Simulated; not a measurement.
# How settings change the result for random fluorite-type alloy of CaF2 and CdF2 (96 atoms), part 2 of 2

One fixed geometry of random fluorite-type alloy of CaF2 and CdF2 (96 atoms) is solved on a ladder of settings. A setting counts as converged where the r.m.s. difference of forces stays under 1 % of the r.m.s. force.

Kohn-Sham DFT, PBE, PAW (set soft_2), plane waves.

The cell: 24 Ca, 64 F and 8 Cd. The host structure and its lattice constant were typed by rule, without a check against the phase diagram. Only the Γ point is sampled in the main run, in a cell whose shortest periodic width is 11 Å.

So far. Step 3 (Cutoff 600 eV): Forces differ from the reference by 0.45 meV/Å r.m.s., 0.057 % of their size, well within a tolerance of 1 %; the energy by -3.6 meV/atom. It took 53 s and 8 cycles; the reference's time can't be set against it, since the two runs asked for unlike analyses. Step 4 (Dispersion D3(BJ)+ATM): Forces differ from the reference by 1.8 meV/Å r.m.s., 0.23 % of their size; the pressure by -1.7 GPa.

**5. Functional revPBE**

This functional strengthens the gradient correction of exchange, which tends to weaken binding against PBE.

This step: Kohn-Sham DFT, revPBE, PAW (set soft_2), plane waves.

input.yaml reads:

```yaml
crystal:
  lattice:
    - [10.8894, 0.0, 0.0]
    - [0.0, 10.8894, 0.0]
    - [0.0, 0.0, 10.8894]
  atoms:
    [... the 96 atom lines of step 2 ...]
kpoints:
  mp_grid: { grid: [1, 1, 1] }
hamiltonian:
  xc: revpbe
scf:
  occupations: { method: fixed }
output:
  forces: true
  stress: true
  populations: true
  dos:
    method: { smearing: { sigma: 0.15 } }
    de: 0.1
    projected: { site_lists: { Ca: [Ca], Cd: [Cd], F: [F] } }
  eigenvalues: true
```

The run is started by

```bash
> dft run input.yaml --threads 4 --pin off --max-ram 8192MiB --backend cpu --events-out ev --progress --plain --runs-dir out
```

Numbers of over 12 decimals in the logs are rounded to 6 here.

Log:

```text
[...]
Crystal: 96 atoms, lattice volume = 1291.255 Å³
Basis set: ecut = 420 eV, 25341 PW (Γ), exchange–correlation on 150×150×150 points (8 copies of the dense FFT grid, shifted against one another)
Bands: 520, of which v1, the nominal top of the filled ones, is band 424 counted from 1 (423 counted from 0)
Symmetry: 1 space group operations
[...]
k-points: 1
[...]
SCF iter   1: F=—  HF=-161737.850179 eV  |F-HF|=—  |Δ(HF+E_count)|=         —  Δρ=5.09e-3  dr2=2.91e-1  ethr=1.77e-3  ⟨swp⟩=5.0  Hψ=1654  notcnv=0  defer=94
[...]
SCF iter   8: F=—  HF=-161737.799065 eV  |F-HF|=—  |Δ(HF+E_count)|=   8.28e-6  Δρ=4.03e-6  dr2=1.69e-7  ethr=2.55e-10  ⟨swp⟩=2.0  Hψ=799  notcnv=0  defer=94
SCF iter   9: F=-161737.799065 eV  HF=-161737.799065 eV  |F-HF|=2.42e-9  |Δ(HF+E_count)|=   7.76e-7  Δρ=2.89e-6  dr2=6.31e-8  ethr=1.18e-11  ⟨swp⟩=16.0  Hψ=3258  notcnv=0
SCF 1 converged in 9 iterations: F = -161737.799065 eV  dr2 = 6.31e-8
[...]
SCF converged after 9 iterations
Free energy (F): -161737.799065 eV
[...]
Internal energy: -161737.799065 eV  (E = F + TS)
E sigma→0 (E₀):  -161737.799065 eV
Fermi energy:    4.905139 eV
[...]
Σ components = -161737.799065   (vs F -161737.799065, Δ=0.00e0)
--- Forces (eV/Å), atoms counted from 1 ---
  atom   1  Ca     0.10028002    -0.15571816     0.41955463
  atom   2  F     -0.05282814     0.59829054     0.22936134
  atom   3  F      0.55144425    -0.01958049     0.52337304
  atom   4  Ca     0.89123991     0.86716900     0.50259086
[...]
atom  96  F     -0.42559358     0.25965943    -0.02332312
  max |Σ_I F_I| component: 1.23e-4 eV/Å
--- Stress (GPa, compression-positive) ---
        9.063875       0.358417      -0.223180
        0.358417       9.009905      -0.737474
       -0.223180      -0.737474       8.787577
  P = ⅓ Tr σ = 8.9538 GPa (89.538 kbar)
--- Band table (eV) ---
[...]
--- Löwdin populations: 96 sites ---
  site symbol       q [e]
     0     Ca      8.2555
     1      F      7.7741
     2      F      7.7740
[...]
95      F      7.7308
  spilling = 0.007053 (of n_electrons = 848.000000)
```

Wall time 34 s (4 threads of Arm Neoverse V1, shared host); peak memory 2 GiB.

Forces differ from the reference by 20 meV/Å r.m.s., 2.5 % of their size; the pressure by +3.3 GPa and the gap by +0.14 eV.

**6. K-mesh 2×2×2**

A denser mesh tests the sampling of the Brillouin zone.

This step: Kohn-Sham DFT, PBE, PAW (set soft_2), plane waves.

input.yaml, the sections that differ from step 5:

```yaml
kpoints:
  mp_grid: { grid: [2, 2, 2] }
hamiltonian:
  xc: pbe
output:
  forces: true
  stress: true
  populations: true
  dos:
    method: { smearing: { sigma: 0.08 } }
    de: 0.1
    projected: { site_lists: { Ca: [Ca], Cd: [Cd], F: [F] } }
  eigenvalues: true
# crystal, scf: as in step 5
```

Log:

```text
[...]
Crystal: 96 atoms, lattice volume = 1291.255 Å³
Basis set: ecut = 420 eV, 25341 PW (Γ), exchange–correlation on 150×150×150 points (8 copies of the dense FFT grid, shifted against one another)
Bands: 520, of which v1, the nominal top of the filled ones, is band 424 counted from 1 (423 counted from 0)
Symmetry: 1 space group operations
[...]
k-points: 8
[...]
SCF iter   1: F=—  HF=-161524.641522 eV  |F-HF|=—  |Δ(HF+E_count)|=         —  Δρ=1.11e-3  dr2=1.51e-2  ethr=1.77e-3  ⟨swp⟩=5.0  Hψ=13226  notcnv=0  defer=752
[...]
SCF iter   7: F=—  HF=-161524.646789 eV  |F-HF|=—  |Δ(HF+E_count)|=   6.69e-7  Δρ=5.05e-6  dr2=2.93e-7  ethr=4.62e-10  ⟨swp⟩=2.0  Hψ=6377  notcnv=0  defer=724
SCF iter   8: F=-161524.646789 eV  HF=-161524.646789 eV  |F-HF|=1.26e-8  |Δ(HF+E_count)|=   4.35e-7  Δρ=2.70e-6  dr2=6.50e-8  ethr=1.18e-11  ⟨swp⟩=15.8  Hψ=27091  notcnv=0
SCF 1 converged in 8 iterations: F = -161524.646789 eV  dr2 = 6.50e-8
[...]
SCF converged after 8 iterations
Free energy (F): -161524.646789 eV
[...]
Internal energy: -161524.646789 eV  (E = F + TS)
E sigma→0 (E₀):  -161524.646789 eV
Fermi energy:    4.735599 eV
[...]
Σ components = -161524.646789   (vs F -161524.646789, Δ=0.00e0)
--- Forces (eV/Å), atoms counted from 1 ---
  atom   1  Ca     0.11259077    -0.15995855     0.42044401
  atom   2  F     -0.05584069     0.57298046     0.22433330
  atom   3  F      0.53155259    -0.02668664     0.51977281
  atom   4  Ca     0.87300938     0.84554025     0.47128219
[...]
atom  96  F     -0.40763260     0.24963032     0.00050802
  max |Σ_I F_I| component: 1.26e-4 eV/Å
--- Stress (GPa, compression-positive) ---
        5.772364       0.351014      -0.219452
        0.351014       5.722841      -0.727675
       -0.219452      -0.727675       5.501231
  P = ⅓ Tr σ = 5.6655 GPa (56.655 kbar)
--- Band table (eV; the first three rows and the last of 8) ---
[...]
--- Löwdin populations: 96 sites ---
  site symbol       q [e]
     0     Ca      8.2623
     1      F      7.7675
     2      F      7.7669
[...]
95      F      7.7240
  spilling = 0.007272 (of n_electrons = 848.000000)
```

Wall time 5.6 min (4 threads); peak memory 5.9 GiB; 21 min of CPU time.

The program notes that it cut back its work space to fit the memory limit.

Forces differ from the reference by 1.7 meV/Å r.m.s., 0.22 % of their size, well within a tolerance of 1 %; the energy by -1.2 meV/atom and the pressure by -0.031 GPa. It took 5.6 min and 8 cycles; the reference's time can't be set against it, since the two runs asked for unlike analyses.

**7. What each setting buys**

Each row is set against the plane-wave reference (Kohn-Sham DFT, PBE, PAW (set soft_2), plane waves; r.m.s. force component 0.789 eV/Å). Energies are set beside the reference only for runs with its functional, potentials and electron count. The program adds a Pulay correction for the finite basis to its stress, so pressure follows the cutoff otherwise than in a code without one. Times are for 4 threads of Arm Neoverse V1, shared host. The reference's time includes grids, which some other runs skip.

```tsv
run	Δ force, r.m.s. (meV/Å)	share of r.m.s. force (%)	Δ energy (meV/atom)	Δ pressure (GPa)	Δ gap (eV)	cycles	time	host memory (GiB)
reference	-	-	-	-	-	8	36 s	2.0
cutoff 600 eV	0.449	0.0569	-3.59	-0.0057	2.0e-4	8	53 s	3.1
dispersion D3(BJ)+ATM	1.83	0.231	-	-1.71	0	8	32 s	2.0
functional revPBE	20.1	2.54	-	3.26	0.137	9	34 s	2.0
k-mesh 2×2×2	1.73	0.219	-1.23	-0.0311	0.0044	8	5.6 min	5.9
```

**8. What the reference run shows**

With the settings judged, the reference run is read for its physics.

Length of the force by element:

```tsv
element	coordination	atoms	mean length of the force (eV/Å)	spread	least	most
Ca	all	24	1.43	0.731	0.467	4.08
Cd	all	8	1.40	0.463	0.916	2.27
F	all	64	1.07	0.642	0.218	3.79
```

Intrinsic-atomic-orbital charges by element:

```tsv
element	coordination	atoms	mean charge (e)	spread	least	most
Ca	all	24	1.74	0.002	1.74	1.74
Cd	all	8	1.54	0.0068	1.53	1.55
F	all	64	-0.845	0.0233	-0.876	-0.795
```

Charge against the make-up of the first shell:

```tsv
Cd neighbours of F	atoms	mean charge (e)
0	20	-0.872
1	26	-0.847
2	16	-0.817
3	2	-0.796
```

Density of states as counts of states in windows of 1 eV (from the Fermi level), total and the larger projections:

```tsv
from (eV)	to (eV)	total	F p	Cd d	Ca p
-18	-17	97.8	1.2	0.0	90.6
-17	-16	20.9	0.3	0.0	18.6
-16	-15	4.6	0.1	0.0	4.1
-15	-7	0.0	0.0	0.0	0.0
-7	-6	0.1	0.0	0.1	0.0
-6	-5	62.6	9.0	53.1	0.1
-5	-4	20.4	4.5	15.2	0.0
-4	-3	43.7	38.4	1.8	0.3
-3	-2	125.9	117.1	3.2	0.7
-2	-1	130.5	123.4	3.6	0.7
-1	0	78.6	74.8	2.6	0.2
0	1	2.2	2.1	0.1	0.0
1	4	0.0	0.0	0.0	0.0
4	5	2.0	0.2	0.0	0.0
```

The curve was stored every 0.10 eV, coarse against its broadening of 0.08 eV, so these counts are rough.

With fixed occupations the program's Fermi level is the highest filled level; weight inside the gap is the broadening of levels at its edges.

Between -26 and -18 eV lie 149 more states.

The stored curve holds about 736 of the 848 electrons; the rest, give or take the few that broadening carries across the Fermi level, lie in deeper levels below its range.

The levels nearest the highest filled one (over half full), pooled over k-points and spins:

```tsv
level less the highest filled one (eV)	occupation
-0.320	2
-0.297	2
-0.221	2
-0.160	2
-0.074	2
0	2
4.24	0
5.11	0
5.53	0
5.77	0
5.87	0
6.14	0
```

Electrostatic potential energy in the ac plane at fractional y = 0.003, with atoms of Ca and Cd within 0.2 Å of it. With pseudopotentials it is smooth inside the atoms' cores, unlike the true potential.

Ten even steps from '_' (-47 eV) to '@' (12 eV), each cell a mean:
```
__..**%%@@@@@@@@@@@@@@@@%%++..____==##@@@@@@@@@@@@@@@@@@##--__
==**%%@@@@@@@@@@@@@@@@@@@@%%**==++##%%@@@@@@@@@@@@@@@@@@%%##++
%%%%@@@@@@@@@@@@@@@@@@@@@@@@%%%%%%@@@@@@@@@@@@@@@@@@@@@@@@@@%%
@@@@@@@@@@@@%%####%%@@@@@@@@@@@@@@@@@@@@@@%%%%##%%%%@@@@@@@@@@
@@@@@@@@@@##==::::==##@@@@@@@@@@@@@@@@@@%%**++++++**%%@@@@@@@@
@@@@@@@@%%**::____..**%%@@@@@@@@@@@@@@@@##++==--==++%%@@@@@@@@
@@@@@@@@@@##--____--##%%@@@@@@@@@@@@@@@@%%++======++%%@@@@@@@@
@@@@@@@@@@%%##****##%%@@@@@@@@@@@@@@@@@@@@##**++**##@@@@@@@@@@
@@@@@@@@@@@@@@@@@@@@@@@@@@@@@@@@@@@@@@@@@@@@%%%%@@@@@@@@@@@@@@
##%%%%@@@@@@@@@@@@@@@@@@@@@@%%####%%@@@@@@@@@@@@@@@@@@@@@@%%%%
::==**%%@@@@@@@@@@@@@@@@%%##++++++**%%@@@@@@@@@@@@@@@@@@%%**--
____==%%@@@@@@@@@@@@@@@@%%++==--==++##@@@@@@@@@@@@@@@@@@%%==__
__..++%%@@@@@@@@@@@@@@@@%%**++====++%%@@@@@@@@@@@@@@@@@@%%++..
++**%%@@@@@@@@@@@@@@@@@@@@%%******##@@@@@@@@@@@@@@@@@@@@@@%%**
%%@@@@@@@@@@@@@@@@@@@@@@@@@@@@@@@@@@@@@@@@@@@@@@@@@@@@@@@@@@@@
@@@@@@@@@@@@%%%%%%%%@@@@@@@@@@@@@@@@@@@@@@@@%%%%%%@@@@@@@@@@@@
@@@@@@@@@@%%**----**%%@@@@@@@@@@@@@@@@@@%%##==--++##@@@@@@@@@@
@@@@@@@@%%**::____::**%%@@@@@@@@@@@@@@@@##==____..++%%@@@@@@@@
@@@@@@@@@@##::____::**%%@@@@@@@@@@@@@@@@##==____..++%%@@@@@@@@
@@@@@@@@@@%%**====**%%@@@@@@@@@@@@@@@@@@%%##====++##@@@@@@@@@@
@@@@@@@@@@@@@@%%%%%%@@@@@@@@@@@@@@@@@@@@@@@@%%%%%%@@@@@@@@@@@@
%%%%@@@@@@@@@@@@@@@@@@@@@@%%%%####%%@@@@@@@@@@@@@@@@@@@@@@%%%%
--++##@@@@@@@@@@@@@@@@@@%%##==::--**%%@@@@@@@@@@@@@@@@@@%%**==
__..++%%@@@@@@@@@@@@@@@@%%++______--##@@@@@@@@@@@@@@@@@@##--__
```
Columns run along a (10.9 Å; values clipped at the 3rd and 97th percentile), rows up along c (10.9 Å). Atoms in or near the plane, at fractional coordinates: Ca at (0.00, 0.99), Ca at (0.25, 0.24), Ca at (0.01, 0.50), Ca at (0.25, 0.76), Ca at (0.50, 0.00), Ca at (0.74, 0.24), Cd at (0.50, 0.50), Cd at (0.75, 0.75).

Valence density in the ac plane at fractional y = 0.003, with atoms of Ca and Cd within 0.2 Å of it. It is the smooth field of the valence electrons, not physical close to the nuclei.

Values in e/Å³, 13 rows by 16 columns, each cell a mean:
```
 3  0  0  0  0  0  0  2  3  0  0  0  0  0  0  2
 0  0  0  0  0  0  0  0  0  0  0  0  0  0  0  0
 0  0  0  2  3  0  0  0  0  0  0  5  6  1  0  0
 0  0  0  3  4  1  0  0  0  0  0  9 11  1  0  0
 0  0  0  0  0  0  0  0  0  0  0  0  0  0  0  0
 2  0  0  0  0  0  0  3  4  0  0  0  0  0  0  1
 5  1  0  0  0  0  0 10 13  1  0  0  0  0  0  3
 1  0  0  0  0  0  0  1  1  0  0  0  0  0  0  0
 0  0  0  0  1  0  0  0  0  0  0  0  0  0  0  0
 0  0  0  3  5  1  0  0  0  0  0  4  4  0  0  0
 0  0  0  1  2  0  0  0  0  0  0  2  2  0  0  0
 0  0  0  0  0  0  0  0  0  0  0  0  0  0  0  0
 4  0  0  0  0  0  0  3  4  0  0  0  0  0  0  3
```
Columns run along a (10.9 Å), rows up along c (10.9 Å). Atoms in or near the plane, at fractional coordinates: Ca at (0.00, 0.99), Ca at (0.25, 0.24), Ca at (0.01, 0.50), Ca at (0.25, 0.76), Ca at (0.50, 0.00), Ca at (0.74, 0.24), Cd at (0.50, 0.50), Cd at (0.75, 0.75).

Mean intrinsic-atomic-orbital charges: Ca +1.74, Cd +1.54, F -0.85 e. The charge on F changes by +0.027 e for each Cd neighbour that takes the place of another kind, on average.

**9. Local order**

These statistics describe the geometry on which the runs were made.

Density 3.96 g/cm³, 13.45 Å³ an atom.

g(r), total and by pair (bins of 0.2 Å):

```tsv
r (Å)	total	F-F	F-Ca	F-Cd	Ca-Ca	Ca-Cd	Cd-Cd
1.90	0.03	0.00	0.09	0.00	0.00	0.00	0.00
2.10	0.56	0.00	1.31	1.11	0.00	0.00	0.00
2.30	2.78	0.09	5.97	6.73	0.00	0.00	0.00
2.50	2.16	1.18	3.74	3.47	0.00	0.00	0.00
2.70	1.79	3.59	0.48	0.29	0.00	0.00	0.00
2.90	0.65	1.46	0.00	0.00	0.00	0.00	0.00
3.10	0.09	0.19	0.00	0.00	0.00	0.00	0.00
3.30	0.00	0.00	0.00	0.00	0.00	0.00	0.00
3.50	0.13	0.28	0.00	0.00	0.14	0.00	0.00
3.70	1.53	2.32	0.00	0.00	4.73	4.23	4.57
3.90	2.09	2.88	0.00	0.00	6.82	7.96	7.41
4.10	0.59	1.04	0.02	0.00	1.19	1.15	0.00
4.30	0.76	0.03	1.87	1.17	0.00	0.00	0.00
4.50	2.71	0.57	5.25	6.34	0.00	0.00	0.00
4.70	1.64	1.54	2.21	1.94	0.00	0.00	0.00
4.90	0.34	0.69	0.11	0.00	0.00	0.00	0.00
5.10	0.06	0.11	0.00	0.00	0.13	0.10	0.00
5.30	0.38	0.57	0.00	0.00	1.00	1.49	0.56
5.50	0.55	0.78	0.02	0.00	1.59	2.22	0.53
5.70	0.51	0.31	0.84	0.58	0.28	0.17	0.00
5.90	1.99	1.29	3.08	3.51	0.00	0.00	0.00
6.10	1.89	2.83	1.45	1.36	0.00	0.00	0.00
6.30	0.54	1.13	0.09	0.03	0.13	0.00	0.00
6.50	0.81	1.24	0.00	0.00	2.39	2.31	2.25
6.70	1.65	2.33	0.07	0.04	5.13	5.33	5.74
6.90	1.01	0.61	1.44	1.38	1.03	1.02	0.69
7.10	1.30	0.05	2.77	3.25	0.00	0.00	0.00
7.30	0.35	0.02	0.84	0.47	0.03	0.00	0.00
```

Bonds by pair of elements; cutoffs follow the first minimum of g(r), held within bounds set by covalent radii, and pairs that aren't listed don't count as bonded:

```tsv
pair A-B	cutoff (Å)	bonds	mean length (Å)	spread (Å)	shortest (Å)	B about A	A about B
F-Ca	3.08	192	2.36	0.132	1.93	3	8
F-Cd	2.91	64	2.37	0.121	2.05	1	8
```

How many atoms have how many bonded neighbours:

```tsv
element	mean	4	8
Ca	8	0	24
Cd	8	0	8
F	4	64	0
```

For some of the pairs, g(r) has its first main peak near 2.72 Å (F-F), 2.34 Å (F-Ca), 2.36 Å (F-Cd), 3.84 Å (Ca-Ca), 3.87 Å (Ca-Cd) and 3.84 Å (Cd-Cd). By these cutoffs all Ca atoms have 8, all Cd atoms have 8 and all F atoms have 4 bonded neighbours.

The surroundings of Ca28, which bears the longest force, nearest first, numbered as they follow in the input and with coordinates relative to it.

```tsv
atom	x	y	z	distance (Å)	bonds	intrinsic-atomic-orbital charge (e)	Fx	Fy	Fz (eV/Å)
Ca28	0.00	0.00	0.00	0.00	8	1.74	-2.74	1.82	-2.41
F36	1.15	-1.02	1.17	1.93	4	-0.86	2.00	-2.60	1.90
F29	1.23	1.43	1.05	2.16	4	-0.87	0.29	0.79	0.71
F80	-1.49	-1.17	1.29	2.29	4	-0.83	0.77	-0.95	-0.50
F26	1.36	-1.25	-1.49	2.37	4	-0.84	-0.64	0.54	-0.38
F75	-1.57	1.31	1.26	2.40	4	-0.87	1.36	1.43	-0.98
F78	-1.55	-1.30	-1.40	2.46	4	-0.81	0.49	0.07	-0.55
F33	1.25	1.61	-1.60	2.59	4	-0.85	0.28	-0.74	0.01
F83	-1.46	1.49	-1.64	2.65	4	-0.84	-0.54	-0.14	0.44
Ca31	2.56	-2.58	-0.16	3.63	8	1.74	0.54	-0.68	0.48
Ca46	2.66	0.15	2.54	3.68	8	1.74	-0.52	-0.10	0.65
Cd37	-0.07	-2.71	2.51	3.69	8	1.54	-0.06	0.85	0.53
Ca94	-2.78	0.10	2.50	3.74	8	1.74	-0.47	-0.16	0.98
```

The column of bonds counts only the pairs F-Ca within 3.08 Å, F-Cd within 2.91 Å; other neighbours, such as metal atoms beside each other in a compound, aren't counted, and periodic images can show an atom twice.

**10. Results**

```
free energy per atom                             : -1682.5472 eV/atom
density                                          : 3.957 g/cm³
pressure                                         : 5.697 GPa
r.m.s. force component                           : 0.7893 eV/Å
gap (highest filled to lowest empty level) : 4.24 eV
wall time of the 5 DFT runs                      : 8.2 min
```

**Reading.** Tightening the reference moves its forces by 0.057 % with a cutoff of 600 eV and 0.22 % with the k-mesh 2×2×2, within the tolerance. Among the changes of functional, dispersion, potentials or spin set against this reference, functional revPBE moves the forces most, by 20 meV/Å r.m.s. (2.5 %).

Between filled and empty levels lie 4.24 eV (at Γ alone); a semilocal functional tends to put such gaps too low. Counting bonds as in the table, all Ca atoms have 8, all Cd atoms have 8 and all F atoms have 4 bonded neighbours.

**Limits.** The geometry was built by rule, was displaced at random and isn't relaxed at this level: its force components are 0.79 eV/Å r.m.s. The pressure of 5.7 GPa belongs to a cell and atoms that aren't relaxed at this level.

[Logs are printed without paths, hosts, clocks, repeated set-up lines and the standing remarks that a program may print on its own settings, such as how far it seeks lower states.]

[Hosts, paths, dates, database ids (printed as entryN), source tags and the programs' standing remarks are cut or masked in the printed files.]
